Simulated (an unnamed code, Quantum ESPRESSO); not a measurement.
# Ballistic transmission: CO in line between two C chains, part 2 of 4

Wanted: the transmission near the Fermi level and the conductance of this junction: CO in line between two C chains.

Quantum ESPRESSO 7.5; plane-wave DFT, PBE, GBRV ultrasoft pseudopotentials; cross-check by the unnamed code with PAW datasets.

So far. Step 2 (Ground state): The run needed 19 iterations to bring the estimated error under 1e-07 Ry; the largest force on any atom, held or free, is 10.10 eV/Å.

### Step 3. Transmission with pwcond.x

Level of this step: transmission by pwcond, lead and junction from one cell; plane-wave DFT, PBE, GBRV ultrasoft pseudopotentials (Quantum ESPRESSO).

prefixt takes both regions from one run: the lead from 0 to bdl, the scattering region from bdl to bds (units of alat). ikind = 1 puts the same lead on both sides. The program's T_tot counts both spins in a run without spin; the tables below give T per spin.

File cond.in:

```
&inputcond
  outdir = './out'
  prefixt = 'scf'
  tran_file = 'cond.dat'
  bdl = 0.6826666667
  bds = 2.3586533333
  ikind = 1
  ewind = 4.0
  epsproj = 1e-05
  nz1 = 7
  energy0 = 2.0
  denergy = -0.1
/
1
  0.00000000 0.00000000 1.00000000
41
```

Command:

```bash
$ OMP_NUM_THREADS=1 mpirun -n 2 pwcond.x -in cond.in > cond.out
```

The program printed:

```text
[banner, memory and clock lines left out]
Program PWCOND v.7.5 starts

          URL

     ./out/scf.save/

     IMPORTANT: XC functional enforced from input :
     Exchange-correlation= PBE
                           (   1   4   3   4   0   0   0)
     Any further DFT definition will be discarded
     Please, verify this is what you really want

     negative rho (up, down):  1.214E-03 0.000E+00
     Reading collected, re-writing distributed wavefunctions

===== INPUT FILE containing all the regions =====

     GEOMETRY:

     lattice parameter (alat)  =      14.1729  a.u.
     the volume                =    6714.9766 (a.u.)^3
     the cross section         =     200.8724 (a.u.)^2
     l of the unit cell        =       2.3587 (alat)
     number of atoms/cell      =           14
     number of atomic types    =            2

     crystal axes: (cart. coord. in units of alat)
               a(1) = (  1.0000  0.0000  0.0000 )
               a(2) = (  0.0000  1.0000  0.0000 )
               a(3) = (  0.0000  0.0000  2.3587 )

   Cartesian axes

     site n.     atom                  positions (alat units)
          1        C      tau(  1)=(  0.5000  0.5000  2.3587  )
          2        C      tau(  2)=(  0.5000  0.5000  0.1707  )
          3        C      tau(  3)=(  0.5000  0.5000  0.3413  )
          4        C      tau(  4)=(  0.5000  0.5000  0.5120  )
          5        C      tau(  5)=(  0.5000  0.5000  0.6827  )
          6        C      tau(  6)=(  0.5000  0.5000  0.8533  )
          7        C      tau(  7)=(  0.5000  0.5000  1.0240  )
          8        O      tau(  8)=(  0.5000  0.5000  1.1787  )
          9        C      tau(  9)=(  0.5000  0.5000  1.3347  )
         10        C      tau( 10)=(  0.5000  0.5000  1.5053  )
         11        C      tau( 11)=(  0.5000  0.5000  1.6760  )
         12        C      tau( 12)=(  0.5000  0.5000  1.8467  )
         13        C      tau( 13)=(  0.5000  0.5000  2.0173  )
         14        C      tau( 14)=(  0.5000  0.5000  2.1880  )

     nr1s                      =           54
     nr2s                      =           54
     nr3s                      =          125
     nr1sx                     =           54
     nr2sx                     =           54
     nr3sx                     =          125
     nr1                       =           60
     nr2                       =           60
     nr3                       =          144
     nr1x                      =           60
     nr2x                      =           60
     nr3x                      =          144

 _______________________________
  Radii of nonlocal spheres:

     type       ibeta     ang. mom.          radius (alat units)
       C          1         0                    0.0930
       C          2         0                    0.0930
       C          3         1                    0.0930
       C          4         1                    0.0930
       O          1         0                    0.0884
       O          2         0                    0.0884
       O          3         1                    0.0884
       O          4         1                    0.0884
       O          5         2                    0.0884
----- General information -----

--- T calc. with identical leads (ikind=1) ---

     nrx                       =           54
     nry                       =           54
     nz1                       =            7

     energy0               =         2.0E+00
     denergy               =        -1.0E-01
     nenergy               =         41
     ecut2d                =         3.4E+01
     ewind                 =         4.0E+00
     epsproj               =         1.0E-05

     number of k_|| points=    1
                       cryst. coord.
        k(    1) = (   0.0000000   0.0000000), wk =   1.0000000
----- Information about left/right lead -----

     nocros                   =            8
     noins                    =           24
     norb                     =           40
     norbf                    =           93
     nrz                      =           36

      iorb      type   ibeta   ang. mom.   m       position (alat)
        1        1       1        0        1   taunew(   1)=(  0.5000  0.5000  0.0000)
        2        1       2        0        1   taunew(   2)=(  0.5000  0.5000  0.0000)
        3        1       3        1        1   taunew(   3)=(  0.5000  0.5000  0.0000)
        4        1       3        1        2   taunew(   4)=(  0.5000  0.5000  0.0000)
        5        1       3        1        3   taunew(   5)=(  0.5000  0.5000  0.0000)
        6        1       4        1        1   taunew(   6)=(  0.5000  0.5000  0.0000)
        7        1       4        1        2   taunew(   7)=(  0.5000  0.5000  0.0000)
        8        1       4        1        3   taunew(   8)=(  0.5000  0.5000  0.0000)
        9        1       1        0        1   taunew(   9)=(  0.5000  0.5000  0.1707)
       10        1       2        0        1   taunew(  10)=(  0.5000  0.5000  0.1707)
       11        1       3        1        1   taunew(  11)=(  0.5000  0.5000  0.1707)
       12        1       3        1        2   taunew(  12)=(  0.5000  0.5000  0.1707)
       13        1       3        1        3   taunew(  13)=(  0.5000  0.5000  0.1707)
       14        1       4        1        1   taunew(  14)=(  0.5000  0.5000  0.1707)
       15        1       4        1        2   taunew(  15)=(  0.5000  0.5000  0.1707)
       16        1       4        1        3   taunew(  16)=(  0.5000  0.5000  0.1707)
       17        1       1        0        1   taunew(  17)=(  0.5000  0.5000  0.3413)
       18        1       2        0        1   taunew(  18)=(  0.5000  0.5000  0.3413)
       19        1       3        1        1   taunew(  19)=(  0.5000  0.5000  0.3413)
       20        1       3        1        2   taunew(  20)=(  0.5000  0.5000  0.3413)
       21        1       3        1        3   taunew(  21)=(  0.5000  0.5000  0.3413)
       22        1       4        1        1   taunew(  22)=(  0.5000  0.5000  0.3413)
       23        1       4        1        2   taunew(  23)=(  0.5000  0.5000  0.3413)
       24        1       4        1        3   taunew(  24)=(  0.5000  0.5000  0.3413)
       25        1       1        0        1   taunew(  25)=(  0.5000  0.5000  0.5120)
       26        1       2        0        1   taunew(  26)=(  0.5000  0.5000  0.5120)
       27        1       3        1        1   taunew(  27)=(  0.5000  0.5000  0.5120)
       28        1       3        1        2   taunew(  28)=(  0.5000  0.5000  0.5120)
       29        1       3        1        3   taunew(  29)=(  0.5000  0.5000  0.5120)
[...]
76        1       4        1        2   taunew(  76)=(  0.5000  0.5000  1.3347)
       77        1       4        1        3   taunew(  77)=(  0.5000  0.5000  1.3347)
       78        1       1        0        1   taunew(  78)=(  0.5000  0.5000  1.5053)
       79        1       2        0        1   taunew(  79)=(  0.5000  0.5000  1.5053)
       80        1       3        1        1   taunew(  80)=(  0.5000  0.5000  1.5053)
       81        1       3        1        2   taunew(  81)=(  0.5000  0.5000  1.5053)
       82        1       3        1        3   taunew(  82)=(  0.5000  0.5000  1.5053)
       83        1       4        1        1   taunew(  83)=(  0.5000  0.5000  1.5053)
       84        1       4        1        2   taunew(  84)=(  0.5000  0.5000  1.5053)
       85        1       4        1        3   taunew(  85)=(  0.5000  0.5000  1.5053)
       86        1       1        0        1   taunew(  86)=(  0.5000  0.5000  1.6760)
       87        1       2        0        1   taunew(  87)=(  0.5000  0.5000  1.6760)
       88        1       3        1        1   taunew(  88)=(  0.5000  0.5000  1.6760)
       89        1       3        1        2   taunew(  89)=(  0.5000  0.5000  1.6760)
       90        1       3        1        3   taunew(  90)=(  0.5000  0.5000  1.6760)
       91        1       4        1        1   taunew(  91)=(  0.5000  0.5000  1.6760)
       92        1       4        1        2   taunew(  92)=(  0.5000  0.5000  1.6760)
       93        1       4        1        3   taunew(  93)=(  0.5000  0.5000  1.6760)
 ngper, shell number =          545          70
 ngper, n2d =          545         125
---  E-Ef =    2.0000000  k =    0.0000000   0.0000000
---  ie =          1  ik =          1
 Nchannels of the left tip =            2
 Right moving states:
   k1(2pi/a)   k2(2pi/a)   E-Ef (eV)
   0.1695512  -0.0000060   2.0000000
   0.1695512  -0.0000060   2.0000000
 Left moving states:
   k1(2pi/a)   k2(2pi/a)   E-Ef (eV)
  -0.1695512  -0.0000060   2.0000000
  -0.1695512  -0.0000060   2.0000000

 to transmit
 Band j to band i transmissions and reflections:
    j         i     |T_ij|^2    |R_ij|^2

    1 -->     1     0.75294     0.00026
    1 -->     2     0.00000     0.24680
   Total T_j, R_j =    0.75294  0.24706

    2 -->     1     0.00000     0.24680
    2 -->     2     0.75294     0.00026
   Total T_j, R_j =    0.75294  0.24706

E-Ef(ev), T(x2 spins) =    2.0000000   3.0117748
---  E-Ef =    1.9000000  k =    0.0000000   0.0000000
---  ie =          2  ik =          1
 Nchannels of the left tip =            2
 Right moving states:
   k1(2pi/a)   k2(2pi/a)   E-Ef (eV)
   0.1611669  -0.0000059   1.9000000
   0.1611669  -0.0000059   1.9000000
 Left moving states:
   k1(2pi/a)   k2(2pi/a)   E-Ef (eV)
  -0.1611669  -0.0000059   1.9000000
  -0.1611669  -0.0000059   1.9000000

 to transmit
 Band j to band i transmissions and reflections:
    j         i     |T_ij|^2    |R_ij|^2

    1 -->     1     0.75647     0.00027
    1 -->     2     0.00000     0.24326
   Total T_j, R_j =    0.75647  0.24353

    2 -->     1     0.00000     0.24326
    2 -->     2     0.75647     0.00027
   Total T_j, R_j =    0.75647  0.24353

E-Ef(ev), T(x2 spins) =    1.9000000   3.0258670
---  E-Ef =    1.8000000  k =    0.0000000   0.0000000
---  ie =          3  ik =          1
 Nchannels of the left tip =            2
 Right moving states:
   k1(2pi/a)   k2(2pi/a)   E-Ef (eV)
   0.1527334  -0.0000059   1.8000000
   0.1527334  -0.0000059   1.8000000
 Left moving states:
   k1(2pi/a)   k2(2pi/a)   E-Ef (eV)
  -0.1527334  -0.0000059   1.8000000
  -0.1527334  -0.0000059   1.8000000

 to transmit
 Band j to band i transmissions and reflections:
    j         i     |T_ij|^2    |R_ij|^2

    1 -->     1     0.75989     0.00029
    1 -->     2     0.00000     0.23982
   Total T_j, R_j =    0.75989  0.24011

    2 -->     1     0.00000     0.23982
    2 -->     2     0.75989     0.00029
   Total T_j, R_j =    0.75989  0.24011

E-Ef(ev), T(x2 spins) =    1.8000000   3.0395473
[... further energies and points left out ...]
---  E-Ef =   -1.8000000  k =    0.0000000   0.0000000
---  ie =         39  ik =          1
 Nchannels of the left tip =            2
 Right moving states:
   k1(2pi/a)   k2(2pi/a)   E-Ef (eV)
  -0.1997189  -0.0000055  -1.8000000
  -0.1997189  -0.0000055  -1.8000000
 Left moving states:
   k1(2pi/a)   k2(2pi/a)   E-Ef (eV)
   0.1997189  -0.0000055  -1.8000000
   0.1997189  -0.0000055  -1.8000000

 to transmit
 Band j to band i transmissions and reflections:
    j         i     |T_ij|^2    |R_ij|^2

    1 -->     1     0.78211     0.00002
    1 -->     2     0.00000     0.21787
   Total T_j, R_j =    0.78211  0.21789

    2 -->     1     0.00000     0.21787
    2 -->     2     0.78211     0.00002
   Total T_j, R_j =    0.78211  0.21789

E-Ef(ev), T(x2 spins) =   -1.8000000   3.1284261
---  E-Ef =   -1.9000000  k =    0.0000000   0.0000000
---  ie =         40  ik =          1
 Nchannels of the left tip =            2
 Right moving states:
   k1(2pi/a)   k2(2pi/a)   E-Ef (eV)
  -0.2115595  -0.0000054  -1.9000000
  -0.2115595  -0.0000054  -1.9000000
 Left moving states:
   k1(2pi/a)   k2(2pi/a)   E-Ef (eV)
   0.2115595  -0.0000054  -1.9000000
   0.2115595  -0.0000054  -1.9000000

 to transmit
 Band j to band i transmissions and reflections:
    j         i     |T_ij|^2    |R_ij|^2

    1 -->     1     0.77919     0.00002
    1 -->     2     0.00000     0.22079
   Total T_j, R_j =    0.77919  0.22081

    2 -->     1     0.00000     0.22079
    2 -->     2     0.77919     0.00002
   Total T_j, R_j =    0.77919  0.22081

E-Ef(ev), T(x2 spins) =   -1.9000000   3.1167621
---  E-Ef =   -2.0000000  k =    0.0000000   0.0000000
---  ie =         41  ik =          1
 Nchannels of the left tip =            2
 Right moving states:
   k1(2pi/a)   k2(2pi/a)   E-Ef (eV)
  -0.2235722  -0.0000054  -2.0000000
  -0.2235722  -0.0000054  -2.0000000
 Left moving states:
   k1(2pi/a)   k2(2pi/a)   E-Ef (eV)
   0.2235722  -0.0000054  -2.0000000
   0.2235722  -0.0000054  -2.0000000

 to transmit
 Band j to band i transmissions and reflections:
    j         i     |T_ij|^2    |R_ij|^2

    1 -->     1     0.77612     0.00001
    1 -->     2     0.00000     0.22387
   Total T_j, R_j =    0.77612  0.22388

    2 -->     1     0.00000     0.22387
    2 -->     2     0.77612     0.00001
   Total T_j, R_j =    0.77612  0.22388

E-Ef(ev), T(x2 spins) =   -2.0000000   3.1044704
   T_tot     2.00000      0.30118E+01
   T_tot     1.90000      0.30259E+01
   T_tot     1.80000      0.30395E+01
   T_tot     1.70000      0.30527E+01
   T_tot     1.60000      0.30653E+01
   T_tot     1.50000      0.30772E+01
   T_tot     1.40000      0.30883E+01
   T_tot     1.30000      0.30985E+01
   T_tot     1.20000      0.31075E+01
   T_tot     1.10000      0.31154E+01
   T_tot     1.00000      0.31219E+01
   T_tot     0.90000      0.31268E+01
   T_tot     0.80000      0.31296E+01
   T_tot     0.70000      0.31300E+01
   T_tot     0.60000      0.31269E+01
   T_tot     0.50000      0.31185E+01
   T_tot     0.40000      0.31004E+01
   T_tot     0.30000      0.30595E+01
   T_tot     0.20000      0.29300E+01
   T_tot     0.10000      0.00000E+00
   T_tot    -0.00000      0.34534E+01
   T_tot    -0.10000      0.33259E+01
   T_tot    -0.20000      0.32821E+01
   T_tot    -0.30000      0.32593E+01
   T_tot    -0.40000      0.32446E+01
   T_tot    -0.50000      0.32339E+01
   T_tot    -0.60000      0.32252E+01
   T_tot    -0.70000      0.32176E+01
   T_tot    -0.80000      0.32106E+01
   T_tot    -0.90000      0.32039E+01
   T_tot    -1.00000      0.31973E+01
   T_tot    -1.10000      0.31905E+01
   T_tot    -1.20000      0.31833E+01
   T_tot    -1.30000      0.31758E+01
   T_tot    -1.40000      0.31677E+01
   T_tot    -1.50000      0.31590E+01
   T_tot    -1.60000      0.31496E+01
   T_tot    -1.70000      0.31394E+01
   T_tot    -1.80000      0.31284E+01
   T_tot    -1.90000      0.31168E+01
   T_tot    -2.00000      0.31045E+01

Note: The following floating-point exceptions are signalling: IEEE_UNDERFLOW_FLAG
Note: The following floating-point exceptions are signalling: IEEE_UNDERFLOW_FLAG
```

This step gave:

- lead channels at the Fermi level, one spin: 2
- transmission at the Fermi level, one spin: 1.727
- conductance: 1.727 G₀

Per spin. Open channels against energy, zero at the Fermi level:

energy (eV), open channels and a bar:
```
    -2.00       2.00 ##############################
    -1.90       2.00 ##############################
    -1.70       2.00 ##############################
    -1.60       2.00 ##############################
    -1.40       2.00 ##############################
    -1.30       2.00 ##############################
    -1.20       2.00 ##############################
    -1.00       2.00 ##############################
    -0.90       2.00 ##############################
    -0.80       2.00 ##############################
    -0.60       2.00 ##############################
    -0.50       2.00 ##############################
    -0.30       2.00 ##############################
    -0.20       2.00 ##############################
    -0.10       2.00 ##############################
     0.00       2.00 ##############################
     0.10       0.00 
     0.20       2.00 ##############################
     0.30       2.00 ##############################
     0.50       2.00 ##############################
     0.60       2.00 ##############################
     0.80       2.00 ##############################
     0.90       2.00 ##############################
     1.00       2.00 ##############################
     1.20       2.00 ##############################
     1.30       2.00 ##############################
     1.40       2.00 ##############################
     1.60       2.00 ##############################
     1.70       2.00 ##############################
     1.90       2.00 ##############################
     2.00       2.00 ##############################
```

Per spin. The transmission by energy, zero at the Fermi level:

```csv
energy (eV),transmission
-2.00,1.55
-1.90,1.56
-1.80,1.56
-1.70,1.57
-1.60,1.57
-1.50,1.58
-1.40,1.58
-1.20,1.59
-1.10,1.60
-1.00,1.60
-0.90,1.60
-0.80,1.61
-0.70,1.61
-0.60,1.61
-0.50,1.62
-0.40,1.62
-0.30,1.63
-0.20,1.64
-0.10,1.66
0.00,1.73
0.10,0
0.20,1.46
0.30,1.53
0.40,1.55
0.50,1.56
0.60,1.56
0.70,1.57
0.80,1.56
0.90,1.56
1.00,1.56
1.10,1.56
1.20,1.55
1.40,1.54
1.50,1.54
1.60,1.53
1.70,1.53
1.80,1.52
1.90,1.51
2.00,1.51
```

At no point does T exceed the number of channels. That doesn't clear the run: at some energies its lead has fewer channels than the second code's.

(Part 2 of 4 ends here.)

[Logs are printed without paths, hosts, clocks, repeated set-up lines and the standing remarks that a program may print on its own settings, such as how far it seeks lower states.]

[Hosts, paths, dates, database ids (printed as entryN), source tags and the programs' standing remarks are cut or masked in the printed files.]

[Maps of the electrostatic potential energy from the unnamed code leave out the sawtooth potential of an applied field or a dipole correction, so their vacuum need not be flat; planar profiles and work functions include it.]
